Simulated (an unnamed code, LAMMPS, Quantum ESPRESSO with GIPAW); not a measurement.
# From local structure to NMR parameters in Si15H4O28

The model is an amorphous silica with Si-H groups of 47 atoms, Si15H4O28, relaxed by DFT.

| atom | surroundings | mean bond (Å) | bridge angle (°) |
| --- | --- | --- | --- |
| H16 | H on Si | - | - |
| H17 | H on Si | - | - |
| H18 | H on Si | - | - |
| H19 | H on Si | - | - |
| O20 | bridging Si-O-Si | 1.624 | 143 |
| O21 | bridging Si-O-Si | 1.635 | 147 |
| O22 | bridging Si-O-Si | 1.628 | 146 |
| O23 | bridging Si-O-Si | 1.631 | 131 |
| O24 | bridging Si-O-Si | 1.632 | 132 |
| O25 | bridging Si-O-Si | 1.635 | 148 |
| O26 | bridging Si-O-Si | 1.629 | 135 |
| O27 | bridging Si-O-Si | 1.626 | 138 |
| O28 | bridging Si-O-Si | 1.628 | 137 |
| O29 | bridging Si-O-Si | 1.615 | 168 |
| O30 | bridging Si-O-Si | 1.626 | 149 |
| O31 | bridging Si-O-Si | 1.627 | 145 |
| O32 | bridging Si-O-Si | 1.633 | 131 |
| O33 | bridging Si-O-Si | 1.641 | 135 |
| O34 | bridging Si-O-Si | 1.648 | 129 |
| O35 | bridging Si-O-Si | 1.638 | 123 |
| O36 | bridging Si-O-Si | 1.621 | 123 |
| O37 | bridging Si-O-Si | 1.638 | 149 |
| O38 | bridging Si-O-Si | 1.632 | 159 |
| O39 | bridging Si-O-Si | 1.627 | 155 |
| O40 | bridging Si-O-Si | 1.649 | 124 |
| O41 | bridging Si-O-Si | 1.638 | 128 |
| O42 | bridging Si-O-Si | 1.625 | 159 |
| O43 | bridging Si-O-Si | 1.627 | 130 |
| O44 | bridging Si-O-Si | 1.620 | 149 |
| O45 | bridging Si-O-Si | 1.631 | 148 |
| O46 | bridging Si-O-Si | 1.644 | 138 |
| O47 | bridging Si-O-Si | 1.632 | 131 |

**Question.** What NMR parameters does DFT with PBE give for these sites (GIPAW shieldings, PAW field gradients)?

Reference lines, from the same functional and files: 17O: δ = (263.5 − σ) / 1.182, zero at liquid water, fitted to 7 measured sites in Al2O3, Li2SO4·H2O, MgO, Na2Si2O5 and SiO2, with a scatter of 5.0 ppm (standard error over the points kept). Those crystals were relaxed in atoms and cell by the unnamed code on the PAW set used for this model (soft_1). The σ that goes into the line is σ_iso plus the shape term of a spherical sample, 6.9 ppm here. No line is used for 1H: its fit to 5 measured sites scatters by 1.0 ppm, over our bar.

σ_iso holds no macroscopic shape term. C_Q is for 17O and 2H.

| atom | σ_iso (ppm) | span (ppm) | δ_iso (ppm) | C_Q (MHz) | η_Q |
| --- | --- | --- | --- | --- | --- |
| H16 | 18.45 | 4.3 | - | 0.102 | 0.03 |
| H17 | 18.27 | 5.6 | - | 0.094 | 0.01 |
| H18 | 18.49 | 4.8 | - | 0.097 | 0.01 |
| H19 | 18.23 | 7.8 | - | 0.105 | 0.04 |
| O20 | 197.8 | - | 49.8 | -6.14 | 0.19 |
| O21 | 191.3 | - | 55.3 | -6.10 | 0.19 |
| O22 | 211.0 | - | 38.6 | -6.53 | 0.19 |
| O23 | 196.8 | - | 50.6 | -5.71 | 0.47 |
| O24 | 200.0 | - | 47.9 | -5.43 | 0.41 |
| O25 | 206.8 | - | 42.2 | -6.51 | 0.10 |
| O26 | 207.6 | - | 41.5 | -6.08 | 0.30 |
| O27 | 196.0 | - | 51.3 | -6.02 | 0.31 |
| O28 | 206.3 | - | 42.6 | -5.97 | 0.27 |
| O29 | 191.4 | - | 55.2 | -6.47 | 0.11 |
| O30 | 203.8 | - | 44.7 | -6.26 | 0.21 |
| O31 | 209.8 | - | 39.6 | -6.30 | 0.21 |
| O32 | 203.2 | - | 45.3 | -5.76 | 0.30 |
| O33 | 206.2 | - | 42.7 | -6.34 | 0.28 |
| O34 | 197.8 | - | 49.8 | -5.46 | 0.38 |
| O35 | 196.0 | - | 51.3 | -5.56 | 0.35 |
| O36 | 205.8 | - | 43.0 | -4.84 | 0.63 |
| O37 | 206.8 | - | 42.1 | -6.71 | 0.10 |
| O38 | 195.7 | - | 51.5 | -6.50 | 0.12 |
| O39 | 191.8 | - | 54.9 | -6.07 | 0.10 |
| O40 | 180.6 | - | 64.4 | -5.38 | 0.26 |
| O41 | 198.8 | - | 49.0 | -5.60 | 0.43 |
| O42 | 209.5 | - | 39.9 | -6.70 | 0.12 |
| O43 | 203.4 | - | 45.1 | -5.51 | 0.44 |
| O44 | 165.8 | - | 76.9 | -5.81 | 0.06 |
| O45 | 212.6 | - | 37.3 | -6.66 | 0.07 |
| O46 | 203.2 | - | 45.2 | -6.45 | 0.17 |
| O47 | 189.1 | - | 57.2 | -5.24 | 0.33 |

A cell this small, quenched at 20 K/ps, samples local units but gives no reliable shares of them. The Si-H groups were made from Si-F groups after the quench, so their surroundings are those of a fluorinated melt. In tests on four oxide crystals this set-up gave field gradients 4 to 9 % above those of a second PAW code at oxygen, and 6 % below at Al in corundum. Shieldings of H without the shape term lie 6.9 ppm below those of a spherical sample. Hydrogen's values are less sure: it is a fixed classical nucleus here, and the bulk susceptibility matters on its narrow scale. The response used a single k-point, (¼, ¼, ¼). In tests on three oxide cells of about 25 atoms that left errors of 1 to 3.5 ppm on Si and Al, under 1 ppm on B, Li and H and 5 to 12 ppm on O (r.m.s., against a shifted 2×2×2 mesh); other nuclei were not tested. Spans missed by up to 10 ppm on Si and Al and by tens of ppm on O, so none are given for anions.

Measured cost of this study's runs, whether or not they are used above (PBE, Si15H4O28, 47 atoms), on shared hosts:

| program | run | k-mesh | cutoff | hardware | wall time |
| --- | --- | --- | --- | --- | --- |
| unnamed code | SCF and fields at the nuclei | 2×2×2 | 420 eV | 4 threads of Arm Neoverse V1 | 32 s |

Each time is that of one step. Some steps read the files of earlier runs, which need not all be listed here.

[Hosts, paths, dates, database ids (printed as entryN), source tags and the programs' standing remarks are cut or masked in the printed files.]

[Where a shifted k mesh is named, it is that of the shielding runs; field gradients and relaxations by the unnamed code can have run on the unshifted mesh.]

[This study's Quantum ESPRESSO runs used a patched development version (8.0dev).]
